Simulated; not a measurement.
# Ta2NS2 MXene monolayer in a perpendicular field, part 3 of 4

Wanted: the out-of-plane response of the Ta2NS2 MXene monolayer. A positive field points along +c.

Plane-wave DFT, PBE-D3(BJ), built-in PAW (set soft_1); PAW set soft_1 (the session's first sound run).

So far. Step 8 (Single point, field 0.3 V/Å): The dipole is 0.114 e·Å. Step 9 (Response, atoms held): The induced dipole is that of a conductor 7.33 Å thick.

## 10. Relaxing in the field, field 0.1 V/Å

This step: plane-wave DFT, PBE-D3(BJ), built-in PAW (set soft_1); PAW set soft_1.

Now the atoms may follow the field. A weak field makes forces of meV/Å to tens of meV/Å, so the force tolerance is set well below the usual one.

input.yaml reads:

```yaml
crystal:
  lattice:
    - [3.2834979118, 0.0, 0.0]
    - [-1.6417489559, 2.8435926049, 0.0]
    - [0.0, 0.0, 23.4562861537]
  atoms:
    - { symbol: S, position: [0.3333333333, 0.6666666667, 0.3836924542] }
    - { symbol: Ta, position: [0.6666666667, 0.3333333333, 0.4514701293] }
    - { symbol: "N", position: [0.0, 0.0, 0.5] }
    - { symbol: Ta, position: [0.3333333333, 0.6666666667, 0.5485298707] }
    - { symbol: S, position: [0.6666666667, 0.3333333333, 0.6163075458] }
kpoints:
  mp_grid: { grid: [12, 12, 1] }
hamiltonian:
  xc: pbe
  dispersion: d3bj
  pseudopotentials: { kind: paw, paw: { folder: soft_1 } }
scf:
  occupations: { method: fermi_dirac, width: 0.05 }
  convergence: { dr2_threshold: 1.0e-10 }
efield:
  axis: 3
  dipole_correction: true
  ramp_position: 0.9467
  ramp_width: 0.1066
  amplitude: 0.1
relax:
  f_tol: 0.001
  max_steps: 60
output:
  write_potential: true
  write_density: true
  volumetric_format: npy
```

Command:

```
> dft run input.yaml --threads 4 --pin off --max-ram 6144MiB --backend cpu --events-out ev --progress --plain --runs-dir out
```

Numbers of over 12 decimals in the logs are rounded to 6 here.

The log of the run:

```text
[...]
Crystal: 5 atoms, lattice volume = 219.010 Å³
Basis set: ecut = 420 eV, 4363 PW (Γ), exchange–correlation on 48×48×320 points (8 copies of the dense FFT grid, shifted against one another)
Bands: 27, of which v1, the nominal top of the filled ones, is band 22 counted from 1 (21 counted from 0)
Symmetry: 6 space group operations
k-points: 19 of 144 (time reversal used)
[...]
SCF iter   1: F=—  HF=-22063.736155 eV  |F-HF|=—  |Δ(HF+E_count)|=         —  Δρ=5.40e-2  dr2=8.54e0  ethr=3.10e-3  p=0.039 e·Å  D=3.25e-2 V/Å  ΔV_dip=-0.76 eV  dr2_dipole=8.35e-5  V_vac-E_F(+/−)=6.84/5.57 eV  ⟨swp⟩=10.1  Hψ=3258  notcnv=0
[...]
SCF iter  11: F=-22061.489587 eV  HF=-22061.489587 eV  |F-HF|=2.57e-9  |Δ(HF+E_count)|=   7.97e-9  Δρ=1.55e-7  dr2=4.40e-11  ethr=1.00e-12  p=0.038 e·Å  D=3.13e-2 V/Å  ΔV_dip=-0.73 eV  dr2_dipole=5.75e-12  V_vac-E_F(+/−)=5.66/4.37 eV  ⟨swp⟩=9.6  Hψ=3536  notcnv=0
SCF 1 converged in 11 iterations: F = -22061.489587 eV  dr2 = 4.40e-11
[...]
relax step   1: F+E_penalty+E_count = -22061.48958658 eV  Δ(F+E_penalty+E_count) = +0.000e0 eV  max|allowed force component| = 9.495e-3 eV/Å  Δτ_max = 0.0000 Å  (11 SCF iters, accepted)
[...]
SCF iter   6: F=-22061.489589 eV  HF=-22061.489589 eV  |F-HF|=2.11e-10  |Δ(HF+E_count)|=  4.00e-10  Δρ=7.89e-8  dr2=8.71e-12  ethr=1.00e-12  p=0.038 e·Å  D=3.14e-2 V/Å  ΔV_dip=-0.74 eV  dr2_dipole=9.24e-15  V_vac-E_F(+/−)=5.66/4.37 eV  ⟨swp⟩=9.0  Hψ=3450  notcnv=0
SCF 2 converged in 6 iterations: F = -22061.489589 eV  dr2 = 8.71e-12
relax step   2: F+E_penalty+E_count = -22061.48958923 eV  Δ(F+E_penalty+E_count) = -2.649e-6 eV  max|allowed force component| = 5.361e-3 eV/Å  Δτ_max = 0.0007 Å  (6 SCF iters, accepted)
SCF iter   1: F=—  HF=-22061.489748 eV  |F-HF|=—  |Δ(HF+E_count)|=         —  Δρ=1.12e-5  dr2=7.68e-7  ethr=2.03e-8  p=0.038 e·Å  D=3.14e-2 V/Å  ΔV_dip=-0.74 eV  dr2_dipole=2.17e-8  V_vac-E_F(+/−)=5.66/4.37 eV  ⟨swp⟩=2.1  Hψ=1021  notcnv=0  defer=4
[...]
SCF iter   5: F=-22061.489591 eV  HF=-22061.489591 eV  |F-HF|=3.27e-11  |Δ(HF+E_count)|=   2.38e-9  Δρ=1.25e-7  dr2=7.55e-11  ethr=1.00e-12  p=0.038 e·Å  D=3.13e-2 V/Å  ΔV_dip=-0.73 eV  dr2_dipole=8.68e-12  V_vac-E_F(+/−)=5.66/4.37 eV  ⟨swp⟩=9.9  Hψ=3559  notcnv=0
SCF 3 converged in 5 iterations: F = -22061.489591 eV  dr2 = 7.55e-11
relax step   3: F+E_penalty+E_count = -22061.48959059 eV  Δ(F+E_penalty+E_count) = -1.358e-6 eV  max|allowed force component| = 9.058e-4 eV/Å  Δτ_max = 0.0003 Å  (5 SCF iters, accepted)
[...]
the band table was solved once a step of the walk had ended and its energy, with any forces and stress, was formed, with the checks that follow a solve (2966 applications of the Hamiltonian). They found nothing against the state; the energy, forces and stress were not computed again (output.eigenvalues in the input reference)
SCF converged after 5 iterations
Free energy (F): -22061.489591 eV
[...]
Internal energy: -22061.480125 eV  (E = F + TS)
E sigma→0 (E₀):  -22061.484858 eV
Entropy (-TS):   -0.009466 eV (-1.893 meV/atom)
Fermi energy:    1.613794 eV
Dipole field:    D = 0.031316 V/Å  (p = 0.037902 e·Å, saw-weighted, corrected)
Work function:   not extracted (applied field tilts the vacuum); planar V_es + V_field profile in the machine report
[...]
--- Forces (eV/Å), atoms counted from 1 ---
  atom   1  S      0.00000000     0.00000000     0.00000735
  atom   2  Ta    -0.00000000    -0.00000000     0.00012650
  atom   3  N      0.00000000     0.00000000    -0.00090628
  atom   4  Ta     0.00000000     0.00000000     0.00078574
  atom   5  S     -0.00000000    -0.00000000    -0.00001547
  max |Σ_I F_I| component: 2.16e-6 eV/Å
--- Band table (eV; the first three rows and the last of 19) ---
  k-point 0: bands = [... 18 lower, 0.2176, 0.2176, 0.4700, 0.4700, 1.2319, 2.2657, 3.0334, 3.0334, ... 1 higher]
  k-point 1: bands = [... 18 lower, -0.5361, -0.3087, 0.4584, 0.9850, 1.4728, 2.5648, 3.0227, 3.1592, ... 1 higher]
  k-point 2: bands = [... 18 lower, -0.8058, -0.6463, -0.1098, 1.4194, 1.8622, 2.8049, 3.4170, 3.6357, ... 1 higher]
  k-point 18: bands = [... 18 lower, -2.2875, -2.2633, 1.4324, 1.4391, 2.1109, 4.1629, 4.1664, 4.5613, ... 1 higher]
--- Relaxed structure (3 steps of the walk, 3 accepted, 0 SCFs on fresh bases) ---
  F+E_penalty+E_count = -22061.48959059 eV   max|allowed force component| = 9.058e-4 eV/Å
  atoms:
    - { symbol: S, position: [0.333333, 0.666667, 0.383675] }
    - { symbol: Ta, position: [0.666667, 0.333333, 0.451481] }
    - { symbol: N, position: [0, 0, 0.500005] }
    - { symbol: Ta, position: [0.333333, 0.666667, 0.548538] }
    - { symbol: S, position: [0.666667, 0.333333, 0.616301] }
```

The job ended after 7.5 s (4 threads of Arm Neoverse V1, shared host; peak memory 0.49 GiB).

No atom moved by 0.005 Å in the relaxation.

This step gave:

| Quantity | Value |
| --- | --- |
| energy at zero smearing | -22061.4849 eV |
| dipole along the normal | 0.03790 e·Å |

The relaxation took 3 steps and lowered the energy by 4.0e-6 eV; the largest force on the free atoms ends at 9.1e-4 eV/Å.

The dipole is 0.0379 e·Å.

## 11. Field on, atoms free, field -0.1 V/Å

The opposite sign, again from the field-free geometry; the difference of the two cancels what relaxes without a field.

input.yaml: that of step 10 with these lines changed.

```diff
@@ -25,3 +25,3 @@
   ramp_width: 0.1066
-  amplitude: 0.1
+  amplitude: -0.1
 relax:
```

The log of the run:

```text
[...]
Crystal: 5 atoms, lattice volume = 219.010 Å³
Basis set: ecut = 420 eV, 4363 PW (Γ), exchange–correlation on 48×48×320 points (8 copies of the dense FFT grid, shifted against one another)
Bands: 27, of which v1, the nominal top of the filled ones, is band 22 counted from 1 (21 counted from 0)
Symmetry: 6 space group operations
k-points: 19 of 144 (time reversal used)
[...]
--- Relaxed structure (3 steps of the walk, 3 accepted, 0 SCFs on fresh bases) ---
  F+E_penalty+E_count = -22061.48959059 eV   max|allowed force component| = 9.058e-4 eV/Å
  atoms:
    - { symbol: S, position: [0.333333, 0.666667, 0.383699] }
    - { symbol: Ta, position: [0.666667, 0.333333, 0.451462] }
    - { symbol: N, position: [0, 0, 0.499995] }
    - { symbol: Ta, position: [0.333333, 0.666667, 0.548519] }
    - { symbol: S, position: [0.666667, 0.333333, 0.616325] }
[key lines of the parts left out:]
SCF converged after 5 iterations
Free energy (F): -22061.489591 eV
Fermi energy:    1.613794 eV
Dipole field:    D = -0.031316 V/Å  (p = -0.037902 e·Å, saw-weighted, corrected)
```

The job ended after 7.5 s (4 threads; peak memory 0.49 GiB).

No atom moved by 0.005 Å in the relaxation.

Numbers from this step:

```yaml
dipole_along_the_normal: -0.03790 e·Å
```

The relaxation took 3 steps and lowered the energy by 4.0e-6 eV; the largest force on the free atoms ends at 9.1e-4 eV/Å.

The dipole is -0.0379 e·Å.

## 12. Response, atoms relaxed

This step: plane-wave DFT, PBE-D3(BJ), built-in PAW (set soft_1); response to a field along the normal, atoms relaxed; PAW set soft_1.

The same analysis on the two relaxed runs holds the ionic part too; their mesh is coarser, so small differences from the held value can come from that.

Numbers from this step:

```yaml
equivalent_conductor_thickness_p_eps_0ae: 7.346 Å
distance_between_the_outer_atoms: 5.457 Å
```

Table of dipole of the cell by applied field:

| applied field (V/Å) | dipole of the cell (e·Å) |
| --- | --- |
| -0.1000 | -0.0379 |
| 0.1000 | 0.0379 |

Local field over the applied field, running mean. From the potentials at -0.1 and 0.1 V/Å; running mean over 2.5 Å. Table of local field over applied field by z:

z (Å), local field over applied field and a bar:
```
      4.5      0.999 ##############################
      5.0      0.997 ##############################
      5.5      0.992 ##############################
      6.0      0.975 #############################
      6.5      0.928 ############################
      7.0      0.818 #########################
      7.5      0.674 ####################
      8.0      0.517 ###############
      8.5      0.353 ##########
      9.0      0.192 ######
      9.5      0.092 ###
     10.0      0.038 #
     10.5      0.014 
     11.0      0.007 
     11.5      0.014 
     12.0      0.014 
     12.5      0.006 
     13.0      0.016 
     13.5      0.041 #
     14.0      0.098 ###
     14.5      0.204 ######
     15.0      0.369 ###########
     15.5      0.531 ################
     16.0      0.687 #####################
     16.5      0.831 #########################
     17.0      0.934 ############################
     17.5      0.977 #############################
     18.0      0.992 ##############################
     18.5      0.998 ##############################
     19.0      0.999 ##############################
```

Electrons, planar mean, per unit field. Table of induced electron density by z:

| z (Å) | induced electron density (e/Å³ per V/Å) |
| --- | --- |
| 4.5 | 3.0e-6 |
| 5.0 | 1.0e-5 |
| 5.5 | 3.4e-5 |
| 6.0 | 1.1e-4 |
| 6.5 | 3.3e-4 |
| 7.0 | 9.5e-4 |
| 7.5 | 0.00242 |
| 8.0 | 0.00451 |
| 8.5 | 0.00326 |
| 9.0 | 8.9e-4 |
| 9.5 | -0.00125 |
| 10.0 | -0.00486 |
| 10.5 | -3.8e-4 |
| 11.0 | 0.00241 |
| 11.5 | 4.0e-4 |
| 12.0 | -5.6e-4 |
| 12.5 | -0.00218 |
| 13.0 | 7.8e-4 |
| 13.5 | 0.00482 |
| 14.0 | 9.0e-4 |
| 14.5 | -9.0e-4 |
| 15.0 | -0.00358 |
| 15.5 | -0.00437 |
| 16.0 | -0.00225 |
| 16.5 | -8.7e-4 |
| 17.0 | -3.0e-4 |
| 17.5 | -9.9e-5 |
| 18.0 | -3.1e-5 |
| 18.5 | -9.1e-6 |
| 19.0 | -2.7e-6 |

The induced dipole is that of a conductor 7.35 Å thick.

## 13. With spin-orbit coupling, k-mesh 12×12×1

This step: plane-wave DFT, PBE, fully relativistic PAW with spin-orbit coupling; PAW set soft_1.

Heavy atoms split their bands by spin-orbit coupling, so this run uses fully relativistic files and two-component states.

input.yaml, the sections that differ from step 11:

```yaml
kpoints:
  mp_grid: { grid: [12, 12, 1] }
  band_path: { path: [[0, 0, 0], [0.12, 0, 0]], npoints: 24 }
hamiltonian:
  xc: pbe
  pseudopotentials: { kind: paw_fr, paw: { folder: soft_1 } }
magnetization:
  noncollinear: true
  spin_orbit: true
scf:
  occupations: { method: fermi_dirac, width: 0.05 }
  convergence: { dr2_threshold: 1.0e-09 }
efield:
  axis: 3
  dipole_correction: true
  ramp_position: 0.97
  ramp_width: 0.06
  amplitude: 0
# crystal, output: as in step 11
# relax: removed
```

The log of the run:

```text
[...]
non-collinear run that drives no moment, with spin-orbit: no starting moment large enough to seed its density (crystal.atoms[].spin), no starting occupations that ask for one, no magnetisation constraint and no magnetic field, so the semilocal B_xc is pinned to zero
Crystal: 5 atoms, lattice volume = 219.010 Å³
Basis set: ecut = 420 eV, 4363 PW (Γ)
Bands: 54, of which v1, the nominal top of the filled ones, is band 43 counted from 1 (42 counted from 0)
Symmetry: 6 space group operations + 6 with time reversal
k-points: 19 of 144 (time reversal used)
Projection manifold: j_resolved (fully-relativistic pseudo-atomic orbitals)
[...]
SCF iter   1: F=—  HF=-22107.195725 eV  |F-HF|=—  |Δ(HF+E_count)|=         —  Δρ=5.44e-2  dr2=8.72e0  dr2_m=0.00e0 (ungated)  ethr=3.10e-3  |M|=0.00e0 ∫|m|=0.00e0 μB  |m|>n=0.0e0 m-floor=0.0e0 τ_xc=0.0e0  β_m=1.00  p=0.000 e·Å  D=2.76e-15 V/Å  ΔV_dip=-0.00 eV  dr2_dipole=2.95e-8  V_vac-E_F(+/−)=6.22/6.22 eV  ⟨swp⟩=9.7  Hψ=6397  notcnv=0  defer=18
[...]
spin=Noncollinear: LDOS preconditioning applied to the charge; magnetization (m_x, m_y, m_z) channels mix plain (no charge-response kernel on spin).
SCF iter   2: F=—  HF=-22105.709775 eV  |F-HF|=—  |Δ(HF+E_count)|=    1.49e0  Δρ=4.04e-2  dr2=3.84e0  dr2_m=0.00e0 (ungated)  ethr=3.10e-3  |M|=0.00e0 ∫|m|=0.00e0 μB  |m|>n=0.0e0 m-floor=0.0e0 τ_xc=0.0e0  β_m=0.81  p=0.000 e·Å  D=9.85e-6 V/Å  ΔV_dip=-0.00 eV  dr2_dipole=9.52e-9  V_vac-E_F(+/−)=4.04/4.04 eV  ⟨swp⟩=4.9  Hψ=2993  notcnv=0  defer=48
[...]
SCF iter  10: F=-22104.879845 eV  HF=-22104.879845 eV  |F-HF|=9.46e-11  |Δ(HF+E_count)|=   3.09e-9  Δρ=3.82e-7  dr2=4.42e-10  dr2_m=0.00e0 (ungated)  ethr=2.33e-12  |M|=0.00e0 ∫|m|=0.00e0 μB  |m|>n=0.0e0 m-floor=0.0e0 τ_xc=0.0e0  p=-0.000 e·Å  D=-1.11e-6 V/Å  ΔV_dip=0.00 eV  dr2_dipole=5.88e-11  V_vac-E_F(+/−)=5.05/5.05 eV  ⟨swp⟩=15.2  Hψ=4304  notcnv=0
SCF 1 converged in 10 iterations: F = -22104.879845 eV  dr2 = 4.42e-10
[...]
SCF converged after 10 iterations
Magnetization: |M| = 0.0000 μB,  M = (+0.0000, +0.0000, +0.0000) μB
Absolute magnetization: 0.0000 μB (∫|m|)
  site 0: m = (+0.0000, +0.0000, +0.0000) μB, |m| = 0.0000 μB  (R = 1.02 Å)
  site 1: m = (+0.0000, +0.0000, +0.0000) μB, |m| = 0.0000 μB  (R = 0.91 Å)
  site 2: m = (+0.0000, +0.0000, +0.0000) μB, |m| = 0.0000 μB  (R = 0.91 Å)
  site 3: m = (+0.0000, +0.0000, +0.0000) μB, |m| = 0.0000 μB  (R = 0.91 Å)
  site 4: m = (+0.0000, +0.0000, +0.0000) μB, |m| = 0.0000 μB  (R = 1.02 Å)
Free energy (F): -22104.879845 eV
[...]
Internal energy: -22104.869933 eV  (E = F + TS)
E sigma→0 (E₀):  -22104.874889 eV
Entropy (-TS):   -0.009911 eV (-1.982 meV/atom)
Fermi energy:    1.613130 eV
Dipole field:    D = 0.000009 V/Å  (p = 0.000011 e·Å, saw-weighted, corrected)
Work function:   Φ+ = 5.0460 eV   Φ− = 5.0462 eV
[...]
--- Band table (eV; the first three rows and the last of 19) ---
  k-point 0: bands = [... 39 lower, 0.2852, 0.4086, 0.4086, 0.5258, 0.5258, 1.2925, 1.2925, 2.2316, ... 7 higher]
  k-point 1: bands = [... 39 lower, -0.2914, 0.4647, 0.4647, 0.9776, 0.9776, 1.5049, 1.5049, 2.5409, ... 7 higher]
  k-point 2: bands = [... 39 lower, -0.6197, -0.0958, -0.0958, 1.4087, 1.4087, 1.8707, 1.8707, 2.8252, ... 7 higher]
  k-point 18: bands = [... 39 lower, -2.2453, 1.3966, 1.3966, 1.4738, 1.4738, 2.1193, 2.1193, 4.0238, ... 7 higher]
```

It took 40 s on 4 threads; peak memory 1.4 GiB.

Numbers from this step:

```
energy at zero smearing   : -22104.8749 eV
work function, upper face : 5.046 eV
dipole along the normal   : 1.06e-5 e·Å
```

The electronic bands at the labelled points (eV, zero at the Fermi level):

| point | band 41 | band 42 | band 43 | band 44 | band 45 | band 46 | band 47 | band 48 |
| --- | --- | --- | --- | --- | --- | --- | --- | --- |
| Γ | -1.20 | -1.20 | -1.09 | -1.09 | -0.32 | -0.32 | 0.62 | 0.62 |
| halfway | -1.07 | -1.07 | -0.79 | -0.79 | -0.20 | -0.20 | 0.80 | 0.80 |
| end | -1.36 | -1.36 | -0.43 | -0.43 | 0.06 | 0.06 | 1.10 | 1.10 |

The work function of the upper face is 5.05 eV.

## 14. With spin-orbit coupling, k-mesh 12×12×1, field 0.3 V/Å

The same in a field along the normal.

input.yaml: that of step 13 with these lines changed.

```diff
@@ -26,5 +26,5 @@
   dipole_correction: true
-  ramp_position: 0.97
-  ramp_width: 0.06
-  amplitude: 0
+  ramp_position: 0.9436
+  ramp_width: 0.1127
+  amplitude: 0.3
 output:
```

The log of the run:

```text
[...]
Crystal: 5 atoms, lattice volume = 219.010 Å³
Basis set: ecut = 420 eV, 4363 PW (Γ)
Bands: 54, of which v1, the nominal top of the filled ones, is band 43 counted from 1 (42 counted from 0)
Symmetry: 6 space group operations + 6 with time reversal
k-points: 19 of 144 (time reversal used)
[...]
k-point 0: bands = [... 39 lower, 0.2819, 0.4061, 0.4061, 0.5235, 0.5235, 1.2894, 1.2894, 2.2281, ... 7 higher]
  k-point 1: bands = [... 39 lower, -0.2919, 0.4604, 0.4637, 0.9744, 0.9753, 1.4991, 1.5043, 2.5319, ... 7 higher]
  k-point 2: bands = [... 39 lower, -0.6178, -0.1004, -0.0963, 1.4056, 1.4061, 1.8643, 1.8704, 2.8187, ... 7 higher]
  k-point 18: bands = [... 39 lower, -2.2117, 1.3843, 1.4033, 1.4634, 1.4786, 2.1154, 2.1173, 4.0193, ... 7 higher]
[key lines of the parts left out:]
SCF converged after 10 iterations
Magnetization: |M| = 0.0000 μB,  M = (+0.0000, +0.0000, +0.0000) μB
Free energy (F): -22104.896873 eV
Fermi energy:    1.610184 eV
Dipole field:    D = 0.093809 V/Å  (p = 0.113540 e·Å, saw-weighted, corrected)
```

Wall time 41 s (4 threads); peak memory 1.4 GiB.

Numbers from this step:

```
energy at zero smearing : -22104.8919 eV
dipole along the normal : 0.1135 e·Å
```

The dipole is 0.114 e·Å.

## 15. The same run with other settings: hamiltonian.xc = "pbesol"

This step: plane-wave DFT, PBE-D3(BJ), built-in PAW (set soft_1), but for the change named below.

A run with a changed input: it repeats the earlier run at 0.05 V/Å with hamiltonian.xc from pbe to pbesol.

input.yaml, the sections that differ from step 14:

```yaml
kpoints:
  mp_grid: { grid: [18, 18, 1] }
  band_path:
    path: [[0, 0, 0], [0.5, 0, 0], [0.33333333, 0.33333333, 0], [0, 0, 0]]
    npoints: 16
hamiltonian:
  xc: pbesol
  dispersion: d3bj
  pseudopotentials: { kind: paw, paw: { folder: soft_1 }, xc_functional: pbe }
scf:
  occupations: { method: fermi_dirac, width: 0.05 }
  convergence: { dr2_threshold: 1.0e-10 }
efield:
  axis: 3
  dipole_correction: true
  ramp_position: 0.97
  ramp_width: 0.06
  amplitude: 0.05
# crystal, output: as in step 14
# magnetization: removed
```

The log of the run:

```text
[...]
Crystal: 5 atoms, lattice volume = 219.010 Å³
Basis set: ecut = 420 eV, 4363 PW (Γ)
Bands: 27, of which v1, the nominal top of the filled ones, is band 22 counted from 1 (21 counted from 0)
Symmetry: 6 space group operations
k-points: 37 of 324 (time reversal used)
[...]
SCF iter   1: F=—  HF=-21772.322406 eV  |F-HF|=—  |Δ(HF+E_count)|=         —  Δρ=5.02e-2  dr2=7.65e0  ethr=3.10e-3  p=0.020 e·Å  D=1.63e-2 V/Å  ΔV_dip=-0.38 eV  dr2_dipole=2.32e-5  V_vac-E_F(+/−)=6.74/6.05 eV  ⟨swp⟩=10.2  Hψ=6340  notcnv=0
[...]
SCF iter  11: F=-21770.285773 eV  HF=-21770.285773 eV  |F-HF|=3.64e-11  |Δ(HF+E_count)|=  5.09e-10  Δρ=8.27e-8  dr2=1.20e-11  ethr=1.00e-12  p=0.019 e·Å  D=1.56e-2 V/Å  ΔV_dip=-0.37 eV  dr2_dipole=2.95e-13  V_vac-E_F(+/−)=5.44/4.74 eV  ⟨swp⟩=7.1  Hψ=3597  notcnv=0
SCF 1 converged in 11 iterations: F = -21770.285773 eV  dr2 = 1.20e-11
[...]
SCF converged after 11 iterations
Free energy (F): -21770.285773 eV
[...]
Internal energy: -21770.274468 eV  (E = F + TS)
E sigma→0 (E₀):  -21770.280121 eV
Entropy (-TS):   -0.011305 eV (-2.261 meV/atom)
Fermi energy:    1.526335 eV
Dipole field:    D = 0.015637 V/Å  (p = 0.018926 e·Å, saw-weighted, corrected)
Work function:   not extracted (applied field tilts the vacuum); planar V_es + V_field profile in the machine report
[...]
--- Band table (eV; the first three rows and the last of 37) ---
  k-point 0: bands = [... 18 lower, 0.1287, 0.1287, 0.4389, 0.4389, 1.1378, 2.1894, 2.9475, 2.9475, ... 1 higher]
  k-point 1: bands = [... 18 lower, -0.2976, -0.1870, 0.4810, 0.7477, 1.2630, 2.3448, 2.9208, 2.9986, ... 1 higher]
  k-point 2: bands = [... 18 lower, -0.7172, -0.5402, 0.2222, 1.0913, 1.5311, 2.6088, 3.0401, 3.1914, ... 1 higher]
  k-point 36: bands = [... 18 lower, -2.3340, -2.3213, 1.3572, 1.3601, 2.0247, 4.0810, 4.0820, 4.4817, ... 1 higher]
```

The job ended after 11 s (4 threads; peak memory 0.58 GiB; 43 s of CPU time).

This step gave:

| Item | Value |
| --- | --- |
| energy at zero smearing | -21770.2801 eV |
| dipole along the normal | 0.01893 e·Å |

The electronic bands at the labelled points (eV, zero at the Fermi level):

| point | band 19 | band 20 | band 21 | band 22 | band 23 | band 24 | band 25 | band 26 |
| --- | --- | --- | --- | --- | --- | --- | --- | --- |
| Γ | -1.40 | -1.40 | -1.09 | -1.09 | -0.39 | 0.66 | 1.42 | 1.42 |
| halfway | -2.80 | -2.26 | -2.23 | 0.24 | 0.57 | 1.22 | 2.24 | 2.61 |
| M | -2.91 | -2.60 | -2.39 | 0.91 | 1.65 | 1.75 | 2.71 | 3.14 |
| halfway | -3.57 | -3.25 | -1.48 | 1.00 | 1.15 | 1.80 | 2.88 | 3.07 |
| K | -3.86 | -3.85 | -0.17 | -0.17 | 0.50 | 2.55 | 2.56 | 2.96 |
| halfway | -3.08 | -2.89 | -1.15 | -0.75 | 1.37 | 1.93 | 2.16 | 2.66 |
| Γ | -1.40 | -1.40 | -1.09 | -1.09 | -0.39 | 0.66 | 1.42 | 1.42 |

| quantity | this run | earlier run | difference |
| --- | --- | --- | --- |
| dipole along the normal (e·Å) | 0.01893 | 0.01892 | 1.0e-5 |

The dipole moves by under 0.5 % or 5e-5 e·Å.

Of the bands kept, 2 cross the Fermi level on this path.

[end of part 3 of 4]

[Logs are printed without paths, hosts, clocks, repeated set-up lines and the standing remarks that a program may print on its own settings, such as how far it seeks lower states.]

[Hosts, paths, dates, database ids (printed as entryN), source tags and the programs' standing remarks are cut or masked in the printed files.]

[Maps of the electrostatic potential energy from the program leave out the sawtooth potential of an applied field or a dipole correction, so their vacuum need not be flat; planar profiles and work functions include it.]
